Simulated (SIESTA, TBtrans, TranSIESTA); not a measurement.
# Magnetoresistance of magnetic multilayers and gaps

Which junctions change their conductance most when one lead's moments are turned, and does that follow the spin polarisation of the parallel state?

How it was computed: SIESTA 5.4.2 with TranSIESTA and TBtrans: numerical atomic orbitals, PseudoDojo norm-conserving files converted to PSML, energy shift 0.01 Ry unless named, half-infinite leads by self-energies, 300 K. The conductance is the thermal mean of T(E) in units of G0 = 2e²/h for one cell. Collinear spins; the opposed state uses a second electrode run with turned moments. MR = (G parallel − G antiparallel) / G antiparallel; the polarisation is (T↑ − T↓)/(T↑ + T↓) at the Fermi level of the parallel state, ↑ being the majority spin, and G is the thermal mean of (T↑ + T↓)/2. Functional and basis are listed by row.

What came out:

| row | junction | level | T↑ | T↓ | polarisation (%) | G parallel (G0) | G antiparallel (G0) | MR (%) |
| --- | --- | --- | --- | --- | --- | --- | --- | --- |
| 1 | two Fe(110) faces with their outer planes 4.0 Å apart | PBE, DZP | 0.241 | 0.0883 | 46 | 0.163 | 0.0343 | 377 |
| 2 | 2 layers of Ir in Fe(110) | PBE, DZP | 0.654 | 0.271 | 41 | 0.458 | 0.150 | 206 |
| 3 | 5 layers of W in Fe(110) | LDA, SZP | 0.396 | 0.176 | 39 | 0.286 | 0.106 | 170 |
| 4 | 3 layers of Ir in Fe(110) | LDA, SZP | 0.627 | 0.209 | 50 | 0.419 | 0.177 | 137 |
| 5 | 2 layers of W in Fe(110) | PBE, DZP | 0.387 | 0.220 | 27 | 0.300 | 0.129 | 133 |
| 6 | 3 layers of V in Fe(100) | LDA, SZP | 0.544 | 0.345 | 22 | 0.447 | 0.193 | 132 |
| 7 | 5 atomic layers of Si(001), Si-terminated, between Fe(100) leads | LDA, SZP | 0.486 | 0.207 | 40 | 0.355 | 0.253 | 40.5 |
| 8 | 4 layers of Pt in Ni(111) | PBE, SZP | 0.456 | 0.652 | −18 | 0.551 | 0.410 | 34.5 |
| 9 | 5 layers of Pt in Ni(100) | PBE, SZP | 0.514 | 0.793 | −21 | 0.665 | 0.531 | 25.3 |

What this shows: The ratio runs from 377 % (two Fe(110) faces with their outer planes 4.0 Å apart) to 25.3 % (5 layers of Pt in Ni(100)); by hand for row 1, 0.1633 / 0.03425 − 1 = 3.77. It is positive in every row. Over all rows a larger size of the polarisation goes with a larger ratio, loosely (correlation with ln(1 + MR) 0.61); the rows mix lead metals, and the link need not hold within one metal. T↓ exceeds T↑ in 2 rows and falls short of it in 7.

**Limits.** Geometries stand as built. Films are strained to the lead's lattice; Co is taken as fcc. Moments are collinear and started parallel within each lead; no spin-orbit coupling, disorder or temperature of the moments; the transverse meshes differ between rows and were not refined. Without row 1 the correlation is 0.51. Levels differ between rows. Of the 1065 sessions of this class, the number left out whole is 284, for an early edition of the runs, faulty files, no convergence, a gapped lead or one at a band edge, G over 15 % from T(E_F), a Fermi level near vacuum, forces over 9 eV/Å or a relaxation far from its end, over 0.1 electron out of balance, couplings past the next layer or a poor join to the electrodes, a rerun that disagreed, or no guest. 242 sessions, partly the same, have records that are kept apart from joined tables.

Measured cost of this study's runs, whether or not they are used above, on shared hosts:

| program | run | level | formula | atoms | k-mesh | basis | transverse mesh | hardware | runs | wall time |
| --- | --- | --- | --- | --- | --- | --- | --- | --- | --- | --- |
| SIESTA | SCF | PBE, spin-polarised | Fe | 4 | 10×10×2 | DZP | 18×20 | 8 MPI ranks of Intel Xeon Platinum 8581C at 2.30GHz (Emerald Rapids) | 3 | 15 s each |
| TranSIESTA | SCF | PBE, spin-polarised | Fe | 12 | 10×10×2 | DZP | 18×20 | 8 MPI ranks of Intel Xeon Platinum 8581C at 2.30GHz (Emerald Rapids) | 2 | 6.5 to 11 min each |
| TBtrans | transmission | PBE, spin-polarised | Fe | 12 | 10×10×2 | DZP | 18×20 | 8 MPI ranks of Intel Xeon Platinum 8581C at 2.30GHz (Emerald Rapids) | 2 | 76 to 78 s each |
| SIESTA | SCF | PBE, spin-polarised | Fe; Ni | 4 to 6 | 10×10×2 | DZP; SZP | 18×20 to 20×20 | 4 MPI ranks of Arm Neoverse V1 | 9 | 22 to 37 s each |
| TranSIESTA | SCF | PBE, spin-polarised | Fe6Ir; Fe6W; Ni5Pt | 14 to 24 | 10×10×2 | DZP; SZP | 18×20 to 20×20 | 4 MPI ranks of Arm Neoverse V1 | 6 | 15 to 31 min each |
| TBtrans | transmission | PBE, spin-polarised | Fe6Ir; Fe6W; Ni5Pt | 14 to 24 | 10×10×2 | DZP; SZP | 18×20 to 20×20 | 4 MPI ranks of Arm Neoverse V1 | 6 | 3.5 to 4.6 min each |
| SIESTA | SCF | LDA, spin-polarised | Fe | 4 to 12 | 6×6×2 to 10×10×2 | SZP | 12×12 to 18×20 | 4 MPI ranks of Arm Neoverse V1 | 9 | 20 to 51 s each |
| TranSIESTA | SCF | LDA, spin-polarised | Fe13W5; Fe13Ir3; Fe34Si5 | 16 to 39 | 6×6×2 to 10×10×2 | SZP | 12×12 to 18×20 | 4 MPI ranks of Arm Neoverse V1 | 6 | 3.5 to 16 min each |
| TBtrans | transmission | LDA, spin-polarised | Fe13W5; Fe13Ir3; Fe34Si5 | 16 to 39 | 6×6×2 to 10×10×2 | SZP | 12×12 to 18×20 | 4 MPI ranks of Arm Neoverse V1 | 6 | 78 s to 13 min each |
| SIESTA | SCF | LDA, spin-polarised | Fe | 6 | 10×10×2 | SZP | 18×18 | 4 MPI ranks of Arm Neoverse V2 | 3 | 26 s each |
| TranSIESTA | SCF | LDA, spin-polarised | V3Fe17 | 20 | 10×10×2 | SZP | 18×18 | 4 MPI ranks of Arm Neoverse V2 | 2 | 5.5 to 6.2 min each |
| TBtrans | transmission | LDA, spin-polarised | V3Fe17 | 20 | 10×10×2 | SZP | 18×18 | 4 MPI ranks of Arm Neoverse V2 | 2 | 2.9 min each |
| SIESTA | SCF | PBE, spin-polarised | Ni | 4 | 10×10×2 | SZP | 20×20 | 4 MPI ranks of Arm Neoverse V2 | 3 | 15 s each |
| TranSIESTA | SCF | PBE, spin-polarised | Ni13Pt5 | 18 | 10×10×2 | SZP | 20×20 | 4 MPI ranks of Arm Neoverse V2 | 2 | 5 to 7 min each |
| TBtrans | transmission | PBE, spin-polarised | Ni13Pt5 | 18 | 10×10×2 | SZP | 20×20 | 4 MPI ranks of Arm Neoverse V2 | 2 | 90 s each |

Each time is that of one step. Some steps read the files of earlier runs, which need not all be listed here.
